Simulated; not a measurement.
# Lattice dynamics of ScBi (model cell, started as zinc blende), part 2 of 3

Aim: the vibrations of ScBi (model cell, started as zinc blende), their spectra, and whether the structure is stable.

DFT PBEsol, scalar-relativistic, plane waves, norm-conserving pseudopotentials.

So far. Step 3 (Relaxing to small forces for the phonons): The forces vanish by symmetry and the pressure is -0.002 GPa, within the tolerances set. The cell now holds 36.58 Å³/atom. The relaxed cell has a = 6.639 Å (conventional setting).

The structure was built from a prototype and need not be the compound's stable phase.

### 4. Modes at Γ

The zone centre comes first: it holds the modes that light can see, as far as symmetry allows. The response to a homogeneous field gives the Born charges and the dielectric tensor, and its change with displacement the Raman tensors.

The input, input.yaml:

```yaml
crystal:
  lattice:
    - [0.0, 3.3196857939, 3.3196857939]
    - [3.3196857939, 0.0, 3.3196857939]
    - [3.3196857939, 3.3196857939, 0.0]
  atoms:
    - { symbol: Sc, position: [0.0, 0.0, 0.0] }
    - { symbol: Bi, position: [0.25, 0.25, 0.25] }
kpoints:
  mp_grid: { grid: [8, 8, 8] }
hamiltonian:
  xc: pbesol
  pseudopotentials: { kind: nc }
scf:
  occupations: { method: fixed }
output:
  eigenvalues: true
phonons:
  method: dfpt
  dielectric: true
  rigid_motions: translations
  raman: true
```

Command:

```console
> dft run input.yaml --threads 4 --pin off --max-ram 10240MiB --backend cpu --events-out ev --progress --plain --runs-dir out
```

Numbers of over 12 decimals in the logs are rounded to 6 here.

Output:

```text
[...]
Crystal: 2 atoms, lattice volume = 73.168 Å³
Basis set: ecut = 1061.244064 eV, 5769 PW (Γ), exchange–correlation on 100×100×100 points (8 copies of the dense FFT grid, shifted against one another)
Bands: 17, of which v1, the nominal top of the filled ones, is band 13 counted from 1 (12 counted from 0)
Symmetry: 24 space group operations
k-points: 95 of 512 (irreducible under 4 space group operations, time reversal used)
[...]
SCF iter   1: F=—  HF=-3538.311584 eV  |F-HF|=—  |Δ(HF+E_count)|=         —  Δρ=3.95e-2  dr2=1.27e0  ethr=3.10e-3  ⟨swp⟩=4.0  Hψ=6155  notcnv=0  defer=22
[...]
SCF iter  11: F=-3538.033713 eV  HF=-3538.033713 eV  |F-HF|=1.82e-12  |Δ(HF+E_count)|=  2.68e-11  Δρ=5.93e-8  dr2=2.06e-12  ethr=1.00e-12  ⟨swp⟩=9.3  Hψ=10477  notcnv=0
SCF 1 converged in 11 iterations: F = -3538.033713 eV  dr2 = 2.06e-12
DFPT response loops at Γ: preconditioner auto → none (the input reference at scf.mixing.eps_inf says where Resta's filter doesn't serve); β = 0.50; Broyden in place of MSR1
── the response to a field inside a basis, on 8×8×8 k-points: an SCF that follows is theirs, and a resumed run solves both again ──
Bands: 14, of which v1, the nominal top of the filled ones, is band 13 counted from 1 (12 counted from 0)
k-points: 60
[...]
Eigensolver: Dense (60 Hₖ)
SCF iter   1: F=—  HF=-3538.029052 eV  |F-HF|=—  |Δ(HF+E_count)|=         —  Δρ=6.85e-5  dr2=4.34e-7  ethr=1.00e-1
[...]
SCF iter   5: F=-3538.029053 eV  HF=-3538.029053 eV  |F-HF|=4.55e-12  |Δ(HF+E_count)|=  5.14e-10  Δρ=1.46e-7  dr2=6.64e-12  ethr=1.15e-12
SCF 1 converged in 5 iterations: F = -3538.029053 eV  dr2 = 6.64e-12
[...]
SCF converged after 11 iterations
Free energy (F): -3538.033713 eV
[...]
Internal energy: -3538.033713 eV  (E = F + TS)
E sigma→0 (E₀):  -3538.033713 eV
Fermi energy:    5.916458 eV
[...]
--- Band table (eV; the first three rows and the last of 95) ---
  k-point 0: bands = [... 9 lower, -3.7544, 5.6597, 5.6597, 5.6597, 8.1089, 8.1089, 8.6643, 11.3481]
  k-point 1: bands = [... 9 lower, -3.6843, 5.2775, 5.6900, 5.6900, 8.0754, 8.0754, 9.0664, 10.6857]
  k-point 2: bands = [... 9 lower, -3.5065, 4.5941, 5.7538, 5.7538, 8.0491, 8.0491, 9.1262, 10.2568]
  k-point 94: bands = [... 9 lower, -3.0543, 4.6646, 4.6962, 5.7091, 7.3257, 8.0886, 8.2994, 8.6651]
--- Phonons (Γ-DFPT): 2 representative perturbations + reference, on 95 of 512 k-points (Σ response iterations 7) ---
  k mesh reduced under 4 symmetry operations, with k and −k counted as one. Each operation leaves every solved perturbation unchanged. A smaller set is not considered because the run solves the response to a homogeneous field
  ASR residual: 8.828e-5 → 0.000e0 eV/Å²; symmetrization residual: 1.305e-5 eV/Å²
  ASR residual per site (eV/Å²): 3.29e-5 8.83e-5
  Γ frequencies (cm⁻¹): 0.00 0.00 0.00 188.56 188.56 188.56
  ε∞ (high-frequency dielectric tensor):
       10.383419     0.000000    -0.000000
        0.000000    10.383419     0.000000
       -0.000000     0.000000    10.383419
  ε⁰ (static dielectric tensor: ions relaxed, cell fixed):
       13.959758    -0.000000    -0.000000
       -0.000000    13.959758     0.000000
       -0.000000     0.000000    13.959758
  ε⁰ − ε∞ (ionic part):
        3.576339    -0.000000    -0.000000
       -0.000000     3.576339     0.000000
       -0.000000     0.000000     3.576339
  softest optical mode at Γ: 188.56 cm⁻¹; the repairs (sum rule, projections) moved no ω² at Γ by more than (0.82 cm⁻¹)²
  Born effective charges Z* (e; rows j = field, columns β = displacement):
    site 0:
         2.64484   -0.00000   -0.00000
        -0.00000    2.64484   -0.00000
        -0.00000   -0.00000    2.64484
    site 1:
        -2.64484    0.00000    0.00000
         0.00000   -2.64484    0.00000
         0.00000    0.00000   -2.64484
  Z* charge neutrality: 8.164e-4 e pre-enforcement
  solved inside a basis spanned on kpoints, on 8×8×8 k-points transformed towards the longest dipole: ε∞ is read to err by 3.2e-2, Z* by 1.6e-2 e (field_mesh: kpoints solves on kpoints); Z* is corrected for what the basis lacks
  Raman tensors (in the event stream and the table raman_tensors.tsv): an entry may err by 7.3e-2 Å², one of the second-order susceptibility by 1.4e0 pm/V (basis, points and sum rule); their sum over the sites missed zero by 7.778e-5 Å² ahead of its enforcement
  optical modes at Γ without the LO–TO term, one row a degenerate level:
      ω (cm⁻¹)  modes    IR ((D/Å)²/amu)  static Raman (Å⁴/amu)  depolarisation
        188.56      3            13.0863               124.6134           0.750
  optical modes at Γ + LO–TO along q̂ = [1.0000, 0.0000, 0.0000]:
      ω (cm⁻¹)  modes    IR ((D/Å)²/amu)  static Raman (Å⁴/amu)  depolarisation
        188.56      2             8.7242                83.0756           0.750
        218.63      1             4.3621                 8.2804           0.750
  optical modes at Γ + LO–TO along q̂ = [0.0000, 1.0000, 0.0000]:
      ω (cm⁻¹)  modes    IR ((D/Å)²/amu)  static Raman (Å⁴/amu)  depolarisation
        188.56      2             8.7242                83.0756           0.750
        218.63      1             4.3621                 8.2804           0.750
  optical modes at Γ + LO–TO along q̂ = [0.0000, 0.0000, 1.0000]:
      ω (cm⁻¹)  modes    IR ((D/Å)²/amu)  static Raman (Å⁴/amu)  depolarisation
        188.56      2             8.7242                83.0756           0.750
        218.63      1             4.3621                 8.2804           0.750
```

It took 3.2 min on 4 threads of Arm Neoverse V2, shared host; peak memory 2.3 GiB.

Numbers from this step:

```
sum-rule residual before enforcement                    : 8.83e-5 eV/Å²
miss of the charge sum rule                             : 8.16e-4 e
estimated error of the dielectric tensor                : 0.03211
estimated error of the Born charges                     : 0.01638 e
point group                                             : -43m
highest optical mode at the zone centre (no LO-TO term) : 188.6 cm⁻¹
lowest optical zone-centre mode                         : 188.6 cm⁻¹
mean high-frequency dielectric constant                 : 10.38
largest Born charge (third of the trace)                : 2.645 e
mean static dielectric constant                         : 13.96
top of the zone-centre spectrum with the field          : 218.6 cm⁻¹
```

Without the LO-TO term. Patterns of degenerate modes are one choice out of their space. Modes at Γ, with each element's share of the kinetic energy:

```csv
mode,frequency (cm⁻¹),symmetry,Sc %,Bi %
1,0.0,acoustic,18,82
2,0.0,acoustic,18,82
3,0.0,acoustic,18,82
4,188.6,T2,82,18
5,188.6,T2,82,18
6,188.6,T2,82,18
```

Displacements in mode 5 (188.6 cm⁻¹), the largest set to 1:
```
Sc1  0.00  1.00  0.00
Bi2  0.00 -0.22  0.00
```

Optical modes at the zone centre, without and with the macroscopic field of the longitudinal modes; each column is sorted by frequency, so a row need not hold one and the same mode. Modes with and without the field, by row:

```csv
rank among optical modes,no field (cm⁻¹),"q along (1, 0, 0) (cm⁻¹)"
1,188.6,188.6
2,188.6,188.6
3,188.6,218.6
```

Born charge (rows field, columns displacement) (e), principal values of the symmetric part by kind of site:

```csv
atom,atoms with these values,low,middle,high,mean
Sc1,1,2.64,2.64,2.64,2.64
Bi2,1,-2.64,-2.64,-2.64,-2.64
```

In full for Bi2:

```
-2.64  0.00  0.00
 0.00 -2.64  0.00
 0.00  0.00 -2.64
```

High-frequency dielectric tensor:

```
10.38  0.00  0.00
 0.00 10.38  0.00
 0.00  0.00 10.38
```

Static dielectric tensor (ions relaxed, fixed cell):

```
13.96  0.00  0.00
 0.00 13.96  0.00
 0.00  0.00 13.96
```

Transverse modes. Lines of the infrared spectrum (strongest = 100):

```csv
position (cm⁻¹),label,relative intensity
189,T2,100
```

Activity x (w_L - w)^4 (n + 1)/w, 532 nm, 300 K; the tensors are static ones, while 532 nm light lies above the computed direct gap, where resonance would change the heights; modes without the macroscopic field alone. Lines of the Raman spectrum (strongest = 100):

```csv
position (cm⁻¹),label,relative intensity
189,T2,100
```

Static second-order susceptibility (pm/V), twice the coefficient d of second-harmonic generation. Second order susceptibility, by row:

```csv
field along,xx,yy,zz,yz,xz,xy
x,0,0,0,168.7,0,0
y,0,0,0,0,168.7,0
z,0,0,0,0,0,168.7
```

Before it was imposed, the acoustic sum rule was missed by 8.8e-5 eV/Å² and the charge sum rule by 8.2e-4 e. Small misses are needed for a sound result but don't prove that mesh and cutoff are converged. The lowest optical mode is real, 189 cm⁻¹.

### 5. Phonons on a q mesh

Stability and thermal properties need the whole zone. Linear response on a 4×4×4 q mesh gives force constants as far as a supercell of that size would, and the tensors from the zone-centre run are typed in so that the long-range dipole term is interpolated apart.

input.yaml, the sections that differ from step 4:

```yaml
phonons:
  method: dfpt
  qmesh: [4, 4, 4]
  temperatures: { t_max: 1000, t_step: 50 }
  qpath:
    path:
      - [[0.0, 0.0, 0.0], [-0.5, -0.5, 0.0], [-0.375, -0.375, 0.25]]
      - [[-0.375, 0.0, 0.375], [0.0, 0.0, 0.0], [0.0, 0.0, 0.5], [-0.5, -0.25, 0.25], [-0.5, -0.5, 0.0]]
    npoints: 10
  non_analytic_term:
    high_frequency_dielectric_tensor: [[10.3834, 0.0, 0.0], [0.0, 10.3834, 0.0], [0.0, 0.0, 10.3834]]
    born_effective_charges:
      - { species: Sc, tensor: [[2.6448, 0.0, 0.0], [0.0, 2.6448, 0.0], [0.0, 0.0, 2.6448]] }
      - { species: Bi, tensor: [[-2.6448, 0.0, 0.0], [0.0, -2.6448, 0.0], [0.0, 0.0, -2.6448]] }
    source: "zone-centre run at this cell"
# crystal, kpoints, hamiltonian, scf, output: as in step 4
```

Output:

```text
Warning: phonons: the dynamical matrix that this run interpolates holds no multipole term above the dipole-dipole one, and a site of this crystal is no centre of inversion, so its interpolated transverse optical and acoustic branches and sound speeds can stay off near Gamma, and the density of states and the thermodynamics with them. What a run solves at a wave vector of phonons.qpoints, Gamma apart, where the deck admits one, is free of this, and under fd what a larger phonons.supercell samples
[...]
Crystal: 2 atoms, lattice volume = 73.168 Å³
Basis set: ecut = 1061.244064 eV, 5769 PW (Γ), exchange–correlation on 100×100×100 points (8 copies of the dense FFT grid, shifted against one another)
Bands: 17, of which v1, the nominal top of the filled ones, is band 13 counted from 1 (12 counted from 0)
Symmetry: 24 space group operations
k-points: 29 of 512 (time reversal used)
[...]
SCF iter   1: F=—  HF=-3538.311823 eV  |F-HF|=—  |Δ(HF+E_count)|=         —  Δρ=3.95e-2  dr2=1.28e0  ethr=3.10e-3  ⟨swp⟩=4.1  Hψ=1892  notcnv=0  defer=11
[...]
SCF iter  11: F=-3538.033713 eV  HF=-3538.033713 eV  |F-HF|=9.09e-13  |Δ(HF+E_count)|=  2.82e-11  Δρ=5.94e-8  dr2=2.00e-12  ethr=1.00e-12  ⟨swp⟩=9.2  Hψ=3213  notcnv=0
SCF 1 converged in 11 iterations: F = -3538.033713 eV  dr2 = 2.00e-12
NSCF: frozen V_eff on 29 k-points
[...]
DFPT response loops at q = (0, 0, 0) (fractional): preconditioner auto → none (the input reference at scf.mixing.eps_inf says where Resta's filter doesn't serve); β = 0.50; Broyden in place of MSR1
[...]
SCF converged after 11 iterations
Free energy (F): -3538.033713 eV
[...]
Internal energy: -3538.033713 eV  (E = F + TS)
E sigma→0 (E₀):  -3538.033713 eV
Fermi energy:    5.916458 eV
[...]
--- Band table (eV; the first three rows and the last of 29) ---
  k-point 0: bands = [... 9 lower, -3.7544, 5.6597, 5.6597, 5.6597, 8.1089, 8.1089, 8.6643, 11.3481]
  k-point 1: bands = [... 9 lower, -3.6843, 5.2775, 5.6900, 5.6900, 8.0754, 8.0754, 9.0664, 10.6857]
  k-point 2: bands = [... 9 lower, -3.5065, 4.5941, 5.7538, 5.7538, 8.0491, 8.0491, 9.1262, 10.2568]
  k-point 28: bands = [... 9 lower, -3.0543, 4.6646, 4.6962, 5.7091, 7.3257, 8.0886, 8.2994, 8.6651]
--- Phonons (Γ-DFPT): 2 representative perturbations + reference (Σ response iterations 6) ---
  ASR residual: 9.197e-5 → 0.000e0 eV/Å²; symmetrization residual: 3.406e-6 eV/Å²
  ASR residual per site (eV/Å²): 3.32e-5 9.20e-5
  Γ frequencies (cm⁻¹): 0.00 0.00 0.00 188.56 188.56 188.56
--- Phonons (arbitrary-q DFPT): 8 irreducible q on the 4×4×4 mesh ---
  q = [0.0000, 0.0000, 0.0000] (star 1, of the zone-centre solve; hermiticity 1.41e-6, symmetrization 8.26e-15): -0.00 -0.00 0.00 188.56 188.56 188.56
  q = [0.0000, 0.0000, 0.2500] (star 8, 2 solved perturbations on 288 of 512 k-point pairs; hermiticity 6.25e-7, symmetrization 4.39e-13, the responses' own estimated error 1.0e-4 eV/Å²): 10.27 10.27 54.09 191.38 191.38 217.85
[...]
q = [0.0000, 0.2500, 0.2500] (star 6, 4 solved perturbations in 528 linear systems a pass and spin channel, the states on 164 of 512 k-point pairs; hermiticity 1.25e-6, symmetrization 3.78e-13, the responses' own estimated error 1.0e-4 eV/Å²): 14.63 14.63 61.28 191.12 191.12 215.59
[...]
sum rule: each row above includes the acoustic sum rule's correction from the zone centre's row sums; it moved no ω² by more than (0.45 cm⁻¹)²
  mesh force constants: q→R imaginary residual 2.38e-18; ASR residual 9.197e-5 → 0.000e0 eV/Å²; symmetrization residual 1.998e-15 eV/Å²
  interpolated dispersion: 63 rows × 6 modes
  density of states and harmonic sums: on the 16×16×16 q-mesh, interpolated from the force constants of a 4×4×4 supercell (with the dipole–dipole term of supplied tensors)
  largest difference from the sums on the solved wave vectors: F 2.34e-3 eV, S 3.21e-6 and C_V 5.23e-7 eV/K
  zero-point energy: 0.044194 eV/cell   skipped modes (ω ≤ 0): 16, of them read as no rigid motion or as one in doubt: 13 (4.004e-2 modes/cell left out, lowest -7.13 cm⁻¹)   left out of the sums: 6.80e-3 of the cell's modes: C_V's classical limit lies that fraction below 3 k_B per atom; for a crystal, a wire or a layer, F and S can be off by more, and a phonons.interpolated_qmesh denser along its periods is the remedy for the sampling
```

Elapsed: 5.8 min, on 4 threads; peak memory 4.3 GiB; 23 min of CPU time.

This step gave:

* sum-rule residual before enforcement: 9.20e-5 eV/Å²
* lowest frequency on the path: -7.147 cm⁻¹
* highest frequency on the path or at a solved wavevector: 218.6 cm⁻¹
* lowest mode on the q mesh (acoustic modes at Γ apart): 10.27 cm⁻¹

Frequencies (cm⁻¹) solved at each irreducible wavevector; negative means imaginary. Frequencies by wavevector, by row:

```csv
q in reciprocal lattice units,star,mode 1,mode 2,mode 3,mode 4,mode 5,mode 6
0 0 0,1,0,0,0,188.6,188.6,188.6
0 0 0.25,8,10.3,10.3,54.1,191.4,191.4,217.8
0 0 -0.5,4,15,15,77,194.4,194.4,215
0 0.25 0.25,6,14.6,14.6,61.3,191.1,191.1,215.6
0 0.25 -0.5,24,18.6,27.8,82.7,193.8,194.3,207.8
0 0.25 -0.25,12,15.9,28,75.6,193.2,194.2,209.2
0 -0.5 -0.5,3,20.3,20.3,89.6,193.3,193.3,210.6
0.25 -0.5 -0.25,6,27.5,29.5,89.4,194.4,195.7,201.1
```

(Continued in part 3 of 3.)

[Logs are printed without paths, hosts, clocks, repeated set-up lines and the standing remarks that a program may print on its own settings, such as how far it seeks lower states.]

[Hosts, paths, dates, database ids (printed as entryN), source tags and the programs' standing remarks are cut or masked in the printed files.]
